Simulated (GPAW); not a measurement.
# 1T-SrCl2 monolayer: simulated STM images, part 2 of 2

Aim: Tersoff-Hamann images of 1T-SrCl2 monolayer at several biases.

GPAW 26.7.0; GPAW, PAW setups; layer in a repeated cell with vacuum, relaxation of atoms and in-plane cell (the session's first sound run).

So far. Step 2 (Relaxing the atoms): The relaxation lowered the energy of the cell by 0.364 eV (energies extrapolated to zero smearing; the optimiser's log prints free energies). The largest force left on a free atom is 0.0047 eV/Å.

## 3. Plane waves, PBE (continued)

Level of this step: GPAW, PAW setups; slab in vacuum (GPAW).

The electrostatic potential energy of an electron (without an applied field's), less the Fermi level, planar mean by z:

```
z (Å)  electrostatic potential energy of an electron (without an applied field's), less the Fermi level, planar mean (eV)
    0                                                                                                                5.42
    1                                                                                                                5.42
    2                                                                                                                5.42
    3                                                                                                                5.42
    4                                                                                                                5.42
    5                                                                                                                5.38
    6                                                                                                                4.36
    7                                                                                                               -8.24
    8                                                                                                               -6.22
    9                                                                                                               -3.93
   10                                                                                                               -5.68
   11                                                                                                                4.87
   12                                                                                                                5.40
   13                                                                                                                5.42
   14                                                                                                                5.42
   15                                                                                                                5.42
   16                                                                                                                5.42
```

Pseudo valence density, planar mean against z:

```
z (Å)  pseudo valence density, planar mean (e/Å³)
 0.00                                           0
 0.63                                           0
 1.05                                           0
 1.68                                           0
 2.31                                           0
 2.94                                      3.2e-6
 3.36                                      1.2e-5
 3.99                                      8.8e-5
 4.62                                      6.7e-4
 5.25                                     0.00526
 5.67                                      0.0211
 6.30                                       0.149
 6.93                                       0.271
 7.35                                       0.319
 7.98                                       0.346
 8.61                                       0.427
 9.24                                       0.304
 9.66                                       0.293
10.29                                       0.231
10.92                                      0.0421
11.34                                      0.0105
11.97                                     0.00133
12.60                                      1.7e-4
13.23                                      2.2e-5
13.65                                      5.7e-6
14.28                                      1.1e-6
14.91                                           0
15.54                                           0
15.96                                           0
16.59                                           0
```

The layer is gapped, so the Fermi level lies somewhere inside the gap, set by smearing and numerics, and these work functions are no property of the material; the band edges below the vacuum level are. The potential is flat to 2.7e-5 eV/Å where it is read, so the vacuum is wide enough. At -2, -1 and 1.5 V the search found no usable constant-current contour near the set height, since the window lies inside the gap and carries no current, so the printed corrugation is no image; it is left out.

## 4. A changed run

One more run, with changed settings.

Input file run.py:

```python
import json
import numpy as np
from ase import Atoms
from gpaw import GPAW, PW

slab = Atoms(
    ['Cl', 'Sr', 'Cl'],
    positions=[
        [2.22714, 1.28584, 7.00000],
        [-0.00000, -0.00000, 8.39969],
        [-0.00000, 2.57168, 9.79938]],
    cell=[[4.45427, 0.0, 0.0], [-2.22714, 3.85752, 0.0], [0.0, 0.0, 16.7994]],
    pbc=[True, True, False])

slab.calc = GPAW(mode=PW(400), xc='pbe96', kpts={'size': (9, 9, 1), 'gamma': True},
                 occupations={'name': 'fermi-dirac', 'width': 0.05}, nbands='160%',
                 convergence={'density': 1e-05}, maxiter=50,
                 poissonsolver={'dipolelayer': 'xy'},
                 symmetry={'tolerance': 1e-3}, txt='slab.txt')
result = {}
energy = slab.get_potential_energy()
fermi = slab.calc.get_fermi_level()
v = slab.calc.get_electrostatic_potential().mean((0, 1)) - fermi
n = slab.calc.get_pseudo_density().mean((0, 1))
L = slab.cell[2, 2]
z = np.arange(len(v)) * L / len(v)
low, high = slab.positions[:, 2].min(), slab.positions[:, 2].max()
below, above = np.interp([low - 4.8, high + 4.8], z, v)
slopes = [np.interp(x, z, np.gradient(v, z)) for x in (low - 4.8, high + 4.8)]
eps = np.array([[slab.calc.get_eigenvalues(k, s) for k in range(len(slab.calc.get_ibz_k_points()))]
                for s in range(slab.calc.get_number_of_spins())]) - fermi
top, bottom = eps[eps < 0].max(), eps[eps > 0].min()
dipole = slab.get_dipole_moment()[2]
print(f'energy {energy:.4f} eV, Fermi level {fermi:.4f} eV, dipole {dipole:.5f} e A')
print(f'potential 4.8 A off the faces, from the Fermi level: lower {below:.4f} eV, upper {above:.4f} eV')
print(f'slope of the potential there: lower {slopes[0]:.5f}, upper {slopes[1]:.5f} eV/A')
print(f'nearest levels on the mesh: {top:.4f} and {bottom:.4f} eV')
print('magnetic moment', round(slab.get_magnetic_moment(), 3))
result.update(energy=energy, fermi=fermi, dipole=dipole, below=below, above=above, slopes=slopes, edges=[top, bottom],
              z=z.tolist(), v=v.tolist(), n=n.tolist(), positions=slab.positions.tolist(),
              forces=slab.get_forces(apply_constraint=False).tolist(), moments=slab.get_magnetic_moments().tolist())
json.dump(result, open('result.json', 'w'))
```

Command:

```bash
OMP_NUM_THREADS=1 OPENBLAS_NUM_THREADS=1 python run.py
```

What it wrote:

```text
NameError: Unknown functional: pbe96.
```

Wall time 0.94 s (1 thread of Intel Xeon Platinum 8488C (Sapphire Rapids), shared host); peak memory 0.1 GiB.

The input was rejected at the start.

The program's message: “NameError: Unknown functional: pbe96.”

The change that led to it: xc = "pbe96".

## 5. Summary of results

| Item | Value |
| --- | --- |
| work function, both faces (Fermi level placed in the gap by the smearing) | 5.42 eV |
| ionisation energy from the upper face (highest filled level on the mesh) | 7.96 eV |
| electron affinity from the upper face (lowest empty Kohn-Sham level on the mesh) | 2.20 eV |
| dipole along the normal | -2.1e-4 e Å |

**Reading.** With plane waves and PBE the ionisation energy from the upper face is 7.96 eV and the Kohn-Sham electron affinity 2.20 eV. The levels nearest the Fermi level on the mesh lie 5.77 eV apart, so the slab is gapped there: the smearing puts the Fermi level inside the gap, and from either face the ionisation energy is the work function plus 2.5 eV. Both are Kohn-Sham levels on the mesh, and semilocal gaps are too small, so the affinity tends to come out too large and the ionisation energy too small. The starting lattice was a guess from atomic radii; the relaxation moved it by 11 %. The small printed dipole stands for a step of 2.2 meV from the lower to the upper face, and the probes find 2.4 meV; values this small are near the numerical noise of both. The layer's cell and atoms come from the relaxation; spin-orbit coupling and temperature are left out.

[Logs are printed without paths, hosts, clocks, repeated set-up lines and the standing remarks that a program may print on its own settings, such as how far it seeks lower states.]

[Hosts, paths, dates, database ids (printed as entryN), source tags and the programs' standing remarks are cut or masked in the printed files.]
